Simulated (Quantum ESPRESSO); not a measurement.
# Cu3TeF (invented, antiperovskite type): deformation potentials from strained cells

Wanted: volume and shear deformation potentials of Cu3TeF (invented, antiperovskite type), with elastic constants from the same runs. The cell was relaxed beforehand at this level; its volume lies 47.7 % under that of the starting entry.

Calculated with Quantum ESPRESSO 7.5; DFT PBEsol, scalar-relativistic, plane waves, GBRV ultrasoft pseudopotentials.

Report form: the programs' logs are mostly left out.

## 1. The structure

It takes space group Pm-3m (No. 221, cubic). Conventional cell: a = 4.801 Å, b = 4.801 Å, c = 4.801 Å, α = 90.00°, β = 90.00°, γ = 90.00°. F has 12 Cu at 3.40 Å nearest. Nearest to Te lie 6 Cu at 2.40 Å. Nearest to Cu lie 2 Te at 2.40 Å. Farther neighbours and most contacts between anions are not listed.

## 2. Ground state

The self-consistent density of the unstrained cell, on which its band runs build.

Input file scf.in:

```
 &control
    calculation='scf',
    prefix='x',
    outdir='./tmp',
    pseudo_dir='./pseudo',
    tprnfor=.true.,
    tstress=.true.,
 /
 &system
    ibrav=0,
    nat=5,
    ntyp=3,
    ecutwfc=45.0,
    ecutrho=270.0,
    occupations='smearing',
    smearing='mv',
    degauss=0.02,
 /
 &electrons
    conv_thr=1.0d-12,
    mixing_beta=0.7,
    electron_maxstep=100,
 /
ATOMIC_SPECIES
 F      18.9984  F.upf
 Te    127.6000  Te.upf
 Cu     63.5460  Cu.upf
CELL_PARAMETERS angstrom
     4.801431268    0.000000000    0.000000000
     0.000000000    4.801431268    0.000000000
     0.000000000    0.000000000    4.801431268
ATOMIC_POSITIONS crystal
 F      0.000000000   0.000000000   0.000000000
 Te     0.500000000   0.500000000   0.500000000
 Cu     0.500000000   0.500000000   0.000000000
 Cu     0.500000000   0.000000000   0.500000000
 Cu     0.000000000   0.500000000   0.500000000
K_POINTS automatic
 6 6 6 0 0 0
```

Run with:

```sh
OMP_NUM_THREADS=1 mpirun -n 4 pw.x -nk 4 -in scf.in > scf.out
```

Wall time 45 s (4 MPI ranks of Arm Neoverse V1, shared host); peak memory 0.15 GiB.

Numbers from this step:

| Item | Value |
| --- | --- |
| free energy | -17485.9866 eV |
| energy per atom | -3497.1973 eV |
| volume per atom | 22.14 Å³ |
| pressure | -0.1870 GPa |
| gap on the ground-state mesh | 1.901 eV |

At this level the gap is 1.90 eV on the k-mesh of the self-consistent run, which can miss the band edges.

## 3. Effective masses

The curvature is taken from levels at small steps around each extremum, in 13 directions and at two step lengths.

Input file bands.in:

```
 &control
  verbosity = 'high'
    calculation='bands',
    prefix='x',
    outdir='./tmp',
    pseudo_dir='./pseudo',
 /
 &system
  nbnd = 46
    ibrav=0,
    nat=5,
    ntyp=3,
    ecutwfc=45.0,
    ecutrho=270.0,
    occupations='smearing',
    smearing='mv',
    degauss=0.02,
 /
 &electrons
  diago_full_acc = .true.
  diago_thr_init = 1.0d-9
    conv_thr=1.0d-12,
    mixing_beta=0.7,
    electron_maxstep=100,
 /
ATOMIC_SPECIES
 F      18.9984  F.upf
 Te    127.6000  Te.upf
 Cu     63.5460  Cu.upf
CELL_PARAMETERS angstrom
     4.801431268    0.000000000    0.000000000
     0.000000000    4.801431268    0.000000000
     0.000000000    0.000000000    4.801431268
ATOMIC_POSITIONS crystal
 F      0.000000000   0.000000000   0.000000000
 Te     0.500000000   0.500000000   0.500000000
 Cu     0.500000000   0.500000000   0.000000000
 Cu     0.500000000   0.000000000   0.500000000
 Cu     0.000000000   0.500000000   0.500000000
K_POINTS crystal
 159
   0.000000000  0.000000000  0.000000000 1
   0.006113372  0.000000000  0.000000000 1
   0.000000000  0.006113372  0.000000000 1
   0.000000000  0.000000000  0.006113372 1
   0.004322807  0.004322807  0.000000000 1
   0.004322807 -0.004322807  0.000000000 1
   0.004322807  0.000000000  0.004322807 1
   0.004322807  0.000000000 -0.004322807 1
      [... 151 more points cut here ...]
```

Run with:

```sh
OMP_NUM_THREADS=1 mpirun -n 4 pw.x -nk 4 -in bands.in > bands.out
```

It took 89 s on 4 MPI ranks; peak memory 0.1 GiB; 6 min of CPU time.

Numbers from this step:

| Item | Value |
| --- | --- |
| gap | 1.901 eV |
| least direct gap at the extrema | 1.926 eV |

Principal masses from central differences at 0.008 and 0.03 1/Å; none where several bands meet, where no mass tensor could be fitted or where the gap at the point is too small for a parabola; 0.04 and 0.08 1/Å away from Γ, extrapolated to zero step, since the plane-wave count jumps with k. Band extrema:

| band | point | k1 | k2 | k3 | valleys in the zone | degeneracy | E - E_VBM (eV) | direct gap there (eV) | m1 (m_e) | m2 (m_e) | m3 (m_e) | DOS mass of one valley (m_e) | conductivity mass (m_e) | non-parabolicity (1/eV) |
| --- | --- | --- | --- | --- | --- | --- | --- | --- | --- | --- | --- | --- | --- | --- |
| conduction | Γ | 0 | 0 | 0 | 1 | 2 | 1.901 | 2.36 | - | - | - | - | - | - |
| conduction | M | 0 | -0.5 | -0.5 | 3 | 1 | 1.926 | 1.926 | 0.14 | 2.77 | 2.77 | 1.02 | 0.381 | - |
| valence | M | 0 | -0.5 | -0.5 | 3 | 2 | 0 | 1.926 | - | - | - | - | - | - |

The refined gap is 1.901 eV, within a few meV of the value on the ground-state mesh. Spin–orbit coupling is left out, and with these heavy atoms it can move the edges and change the masses.

## 4. Ground state of the strained cell: uniform, +1 %

Uniform scaling of the cell gives the volume potentials and the stiffness against it.

The cell differs from the one that the last finished run ended in (a 4.801 → 4.849 Å, b 4.801 → 4.849 Å, c 4.801 → 4.849 Å).

Edit scf.in of step 2 so:

```diff
@@ -19,3 +19,3 @@
  &electrons
-    conv_thr=1.0d-12,
+    conv_thr=1.0d-10,
     mixing_beta=0.7,
@@ -28,5 +28,5 @@
 CELL_PARAMETERS angstrom
-     4.801431268    0.000000000    0.000000000
-     0.000000000    4.801431268    0.000000000
-     0.000000000    0.000000000    4.801431268
+     4.849445581    0.000000000    0.000000000
+     0.000000000    4.849445581    0.000000000
+     0.000000000    0.000000000    4.849445581
 ATOMIC_POSITIONS crystal
@@ -38,2 +38,2 @@
 K_POINTS automatic
- 6 6 6 0 0 0
+ 4 4 4 0 0 0
```

Run with:

```sh
OMP_NUM_THREADS=1 mpirun -n 4 pw.x -nk 4 -in scf.in > scf.out
```

It took 28 s on 4 MPI ranks; peak memory 0.16 GiB; 1.9 min of CPU time.

A gap read on the k-mesh alone can miss the band edges.

## 5. Strained cell: uniform, +1 %

The levels at the band extrema in this cell.

Input file bands.in:

```
 &control
  verbosity = 'high'
    calculation='bands',
    prefix='x',
    outdir='./tmp',
    pseudo_dir='./pseudo',
 /
 &system
  nbnd = 43
    ibrav=0,
    nat=5,
    ntyp=3,
    ecutwfc=45.0,
    ecutrho=270.0,
    occupations='smearing',
    smearing='mv',
    degauss=0.02,
 /
 &electrons
  diago_full_acc = .true.
  diago_thr_init = 1.0d-9
    conv_thr=1.0d-10,
    mixing_beta=0.7,
    electron_maxstep=100,
 /
ATOMIC_SPECIES
 F      18.9984  F.upf
 Te    127.6000  Te.upf
 Cu     63.5460  Cu.upf
CELL_PARAMETERS angstrom
     4.849445581    0.000000000    0.000000000
     0.000000000    4.849445581    0.000000000
     0.000000000    0.000000000    4.849445581
ATOMIC_POSITIONS crystal
 F      0.000000000   0.000000000   0.000000000
 Te     0.500000000   0.500000000   0.500000000
 Cu     0.500000000   0.500000000   0.000000000
 Cu     0.500000000   0.000000000   0.500000000
 Cu     0.000000000   0.500000000   0.500000000
K_POINTS crystal
 7
   0.000000000  0.000000000  0.000000000 1
   0.000000000  0.500000000  0.500000000 1
   0.500000000  0.000000000  0.500000000 1
   0.500000000  0.500000000  0.000000000 1
   0.000000000  0.500000000  0.500000000 1
   0.500000000  0.000000000  0.500000000 1
   0.500000000  0.500000000  0.000000000 1
```

Run with:

```sh
OMP_NUM_THREADS=1 mpirun -n 4 pw.x -nk 4 -in bands.in > bands.out
```

Elapsed: 5.1 s, on 4 MPI ranks; peak memory 0.16 GiB; 20 s of CPU time.

From the highest filled level of the list; bands 1 to 35 are filled. Levels at the listed points:

| k1 | k2 | k3 | band 33 (eV) | band 34 (eV) | band 35 (eV) | band 36 (eV) | band 37 (eV) | band 38 (eV) |
| --- | --- | --- | --- | --- | --- | --- | --- | --- |
| 0 | 0 | 0 | -0.4196 | -0.4196 | -0.4196 | 1.828 | 1.828 | 2.006 |
| 0 | 0.5 | 0.5 | -0.2678 | 0 | 0 | 1.834 | 2.051 | 5.358 |
| 0.5 | 0 | 0.5 | -0.2678 | 0 | 0 | 1.834 | 2.051 | 5.358 |
| 0.5 | 0.5 | 0 | -0.2678 | 0 | 0 | 1.834 | 2.051 | 5.358 |
| 0 | 0.5 | 0.5 | -0.2678 | 0 | 0 | 1.834 | 2.051 | 5.358 |
| 0.5 | 0 | 0.5 | -0.2678 | 0 | 0 | 1.834 | 2.051 | 5.358 |
| 0.5 | 0.5 | 0 | -0.2678 | 0 | 0 | 1.834 | 2.051 | 5.358 |

## 6. Ground state of the strained cell: uniform, -1 %

The same strain reversed: the difference of the two runs gives the linear term.

The cell differs from the one that the last finished run ended in (a 4.849 → 4.753 Å, b 4.849 → 4.753 Å, c 4.849 → 4.753 Å).

Edit scf.in of step 4 so:

```diff
@@ -28,5 +28,5 @@
 CELL_PARAMETERS angstrom
-     4.849445581    0.000000000    0.000000000
-     0.000000000    4.849445581    0.000000000
-     0.000000000    0.000000000    4.849445581
+     4.753416955    0.000000000    0.000000000
+     0.000000000    4.753416955    0.000000000
+     0.000000000    0.000000000    4.753416955
 ATOMIC_POSITIONS crystal
```

Run with:

```sh
OMP_NUM_THREADS=1 mpirun -n 4 pw.x -nk 4 -in scf.in > scf.out
```

Run time: 30 s. Hardware: 4 MPI ranks; peak memory 0.16 GiB; 2 min of CPU time.

The run ends at a pressure of 1.64 GPa.

## 7. Strained cell: uniform, -1 %

Edit bands.in of step 5 so:

```diff
@@ -30,5 +30,5 @@
 CELL_PARAMETERS angstrom
-     4.849445581    0.000000000    0.000000000
-     0.000000000    4.849445581    0.000000000
-     0.000000000    0.000000000    4.849445581
+     4.753416955    0.000000000    0.000000000
+     0.000000000    4.753416955    0.000000000
+     0.000000000    0.000000000    4.753416955
 ATOMIC_POSITIONS crystal
```

Run with:

```sh
OMP_NUM_THREADS=1 mpirun -n 4 pw.x -nk 4 -in bands.in > bands.out
```

Elapsed: 4.8 s, on 4 MPI ranks; peak memory 0.16 GiB; 19 s of CPU time.

From the highest filled level of the list; bands 1 to 35 are filled. Levels at the listed points:

| k1 | k2 | k3 | band 33 (eV) | band 34 (eV) | band 35 (eV) | band 36 (eV) | band 37 (eV) | band 38 (eV) |
| --- | --- | --- | --- | --- | --- | --- | --- | --- |
| 0 | 0 | 0 | -0.508 | -0.508 | -0.508 | 1.993 | 1.993 | 2.331 |
| 0 | 0.5 | 0.5 | -0.2396 | 0 | 0 | 1.978 | 2.04 | 5.461 |
| 0.5 | 0 | 0.5 | -0.2396 | 0 | 0 | 1.978 | 2.04 | 5.461 |
| 0.5 | 0.5 | 0 | -0.2396 | 0 | 0 | 1.978 | 2.04 | 5.461 |
| 0 | 0.5 | 0.5 | -0.2396 | 0 | 0 | 1.978 | 2.04 | 5.461 |
| 0.5 | 0 | 0.5 | -0.2396 | 0 | 0 | 1.978 | 2.04 | 5.461 |
| 0.5 | 0.5 | 0 | -0.2396 | 0 | 0 | 1.978 | 2.04 | 5.461 |

## 8. Ground state of the strained cell: along z, +1 %

A stretch along z lowers the symmetry: it can split degenerate edges and shift valleys on the z axis against those on x and y.

The cell differs from the one that the last finished run ended in (a 4.753 → 4.801 Å, b 4.753 → 4.801 Å, c 4.753 → 4.849 Å).

Edit scf.in of step 6 so:

```diff
@@ -28,5 +28,5 @@
 CELL_PARAMETERS angstrom
-     4.753416955    0.000000000    0.000000000
-     0.000000000    4.753416955    0.000000000
-     0.000000000    0.000000000    4.753416955
+     4.801431268    0.000000000    0.000000000
+     0.000000000    4.801431268    0.000000000
+     0.000000000    0.000000000    4.849445581
 ATOMIC_POSITIONS crystal
```

Run with:

```sh
OMP_NUM_THREADS=1 mpirun -n 4 pw.x -nk 4 -in scf.in > scf.out
```

Elapsed: 40 s, on 4 MPI ranks; peak memory 0.16 GiB.

The run ends at a pressure of -0.67 GPa.

## 9. Strained cell: along z, +1 %

Edit bands.in of step 7 so:

```diff
@@ -30,5 +30,5 @@
 CELL_PARAMETERS angstrom
-     4.753416955    0.000000000    0.000000000
-     0.000000000    4.753416955    0.000000000
-     0.000000000    0.000000000    4.753416955
+     4.801431268    0.000000000    0.000000000
+     0.000000000    4.801431268    0.000000000
+     0.000000000    0.000000000    4.849445581
 ATOMIC_POSITIONS crystal
```

Run with:

```sh
OMP_NUM_THREADS=1 mpirun -n 4 pw.x -nk 4 -in bands.in > bands.out
```

It took 5.1 s on 4 MPI ranks; peak memory 0.16 GiB.

From the highest filled level of the list; bands 1 to 35 are filled. Levels at the listed points:

| k1 | k2 | k3 | band 33 (eV) | band 34 (eV) | band 35 (eV) | band 36 (eV) | band 37 (eV) | band 38 (eV) |
| --- | --- | --- | --- | --- | --- | --- | --- | --- |
| 0 | 0 | 0 | -0.4679 | -0.4679 | -0.4668 | 1.834 | 1.887 | 2.097 |
| 0 | 0.5 | 0.5 | -0.3027 | -0.0297 | 0 | 1.9 | 2.025 | 5.37 |
| 0.5 | 0 | 0.5 | -0.3027 | -0.0297 | 0 | 1.9 | 2.025 | 5.37 |
| 0.5 | 0.5 | 0 | -0.3007 | -0.0295 | -0.0295 | 1.848 | 1.972 | 5.322 |
| 0 | 0.5 | 0.5 | -0.3027 | -0.0297 | 0 | 1.9 | 2.025 | 5.37 |
| 0.5 | 0 | 0.5 | -0.3027 | -0.0297 | 0 | 1.9 | 2.025 | 5.37 |
| 0.5 | 0.5 | 0 | -0.3007 | -0.0295 | -0.0295 | 1.848 | 1.972 | 5.322 |

## 10. Ground state of the strained cell: along z, -1 %

The opposite sign, so that central differences cancel the even orders.

The cell differs from the one that the last finished run ended in (c 4.849 → 4.753 Å).

Edit scf.in of step 8 so:

```diff
@@ -30,3 +30,3 @@
      0.000000000    4.801431268    0.000000000
-     0.000000000    0.000000000    4.849445581
+     0.000000000    0.000000000    4.753416955
 ATOMIC_POSITIONS crystal
```

Run with:

```sh
OMP_NUM_THREADS=1 mpirun -n 4 pw.x -nk 4 -in scf.in > scf.out
```

The job ended after 42 s (4 MPI ranks; peak memory 0.16 GiB).

The run ends at a pressure of 0.42 GPa.

## 11. Strained cell: along z, -1 %

Edit bands.in of step 9 so:

```diff
@@ -32,3 +32,3 @@
      0.000000000    4.801431268    0.000000000
-     0.000000000    0.000000000    4.849445581
+     0.000000000    0.000000000    4.753416955
 ATOMIC_POSITIONS crystal
```

Run with:

```sh
OMP_NUM_THREADS=1 mpirun -n 4 pw.x -nk 4 -in bands.in > bands.out
```

The job ended after 5 s (4 MPI ranks; peak memory 0.16 GiB).

From the highest filled level of the list; bands 1 to 35 are filled. Levels at the listed points:

| k1 | k2 | k3 | band 33 (eV) | band 34 (eV) | band 35 (eV) | band 36 (eV) | band 37 (eV) | band 38 (eV) |
| --- | --- | --- | --- | --- | --- | --- | --- | --- |
| 0 | 0 | 0 | -0.4884 | -0.4877 | -0.4877 | 1.901 | 1.948 | 2.215 |
| 0 | 0.5 | 0.5 | -0.2711 | -0.031 | 0 | 1.941 | 1.974 | 5.362 |
| 0.5 | 0 | 0.5 | -0.2711 | -0.031 | 0 | 1.941 | 1.974 | 5.362 |
| 0.5 | 0.5 | 0 | -0.2816 | -0.001 | -0.001 | 1.998 | 2.028 | 5.468 |
| 0 | 0.5 | 0.5 | -0.2711 | -0.031 | 0 | 1.941 | 1.974 | 5.362 |
| 0.5 | 0 | 0.5 | -0.2711 | -0.031 | 0 | 1.941 | 1.974 | 5.362 |
| 0.5 | 0.5 | 0 | -0.2816 | -0.001 | -0.001 | 1.998 | 2.028 | 5.468 |

## 12. Ground state of the strained cell: shear along [111], +1 %

A shear along [111] gives the trigonal potential and C44.

The cell differs from the one that the last finished run ended in (c 4.753 → 4.802 Å, α 90.0 → 88.8°, β 90.0 → 88.8°, γ 90.0 → 88.8°).

Edit scf.in of step 10 so:

```diff
@@ -28,5 +28,5 @@
 CELL_PARAMETERS angstrom
-     4.801431268    0.000000000    0.000000000
-     0.000000000    4.801431268    0.000000000
-     0.000000000    0.000000000    4.753416955
+     4.801431268    0.048014313    0.048014313
+     0.048014313    4.801431268    0.048014313
+     0.048014313    0.048014313    4.801431268
 ATOMIC_POSITIONS crystal
```

Run with:

```sh
OMP_NUM_THREADS=1 mpirun -n 4 pw.x -nk 4 -in scf.in > scf.out
```

Elapsed: 31 s, on 4 MPI ranks; peak memory 0.16 GiB; 2 min of CPU time.

The run ends at a pressure of -0.16 GPa.

## 13. Strained cell: shear along [111], +1 %

Edit bands.in of step 11 so:

```diff
@@ -30,5 +30,5 @@
 CELL_PARAMETERS angstrom
-     4.801431268    0.000000000    0.000000000
-     0.000000000    4.801431268    0.000000000
-     0.000000000    0.000000000    4.753416955
+     4.801431268    0.048014313    0.048014313
+     0.048014313    4.801431268    0.048014313
+     0.048014313    0.048014313    4.801431268
 ATOMIC_POSITIONS crystal
```

Run with:

```sh
OMP_NUM_THREADS=1 mpirun -n 4 pw.x -nk 4 -in bands.in > bands.out
```

The job ended after 5.3 s (4 MPI ranks; peak memory 0.16 GiB).

From the highest filled level of the list; bands 1 to 35 are filled. Levels at the listed points:

| k1 | k2 | k3 | band 33 (eV) | band 34 (eV) | band 35 (eV) | band 36 (eV) | band 37 (eV) | band 38 (eV) |
| --- | --- | --- | --- | --- | --- | --- | --- | --- |
| 0 | 0 | 0 | -0.478 | -0.4708 | -0.4708 | 1.905 | 1.905 | 2.155 |
| 0 | 0.5 | 0.5 | -0.2842 | -0.0145 | 0 | 1.919 | 2.008 | 5.353 |
| 0.5 | 0 | 0.5 | -0.2842 | -0.0145 | 0 | 1.919 | 2.008 | 5.353 |
| 0.5 | 0.5 | 0 | -0.2842 | -0.0145 | 0 | 1.919 | 2.008 | 5.353 |
| 0 | 0.5 | 0.5 | -0.2842 | -0.0145 | 0 | 1.919 | 2.008 | 5.353 |
| 0.5 | 0 | 0.5 | -0.2842 | -0.0145 | 0 | 1.919 | 2.008 | 5.353 |
| 0.5 | 0.5 | 0 | -0.2842 | -0.0145 | 0 | 1.919 | 2.008 | 5.353 |

[end of part 1 of 2]

[Launcher and loader lines and one remark on files are left out of these logs.]

[Logs are printed without paths, hosts, clocks, repeated set-up lines and the standing remarks that a program may print on its own settings, such as how far it seeks lower states.]

[Hosts, paths, dates, database ids (printed as entryN), source tags and the programs' standing remarks are cut or masked in the printed files.]
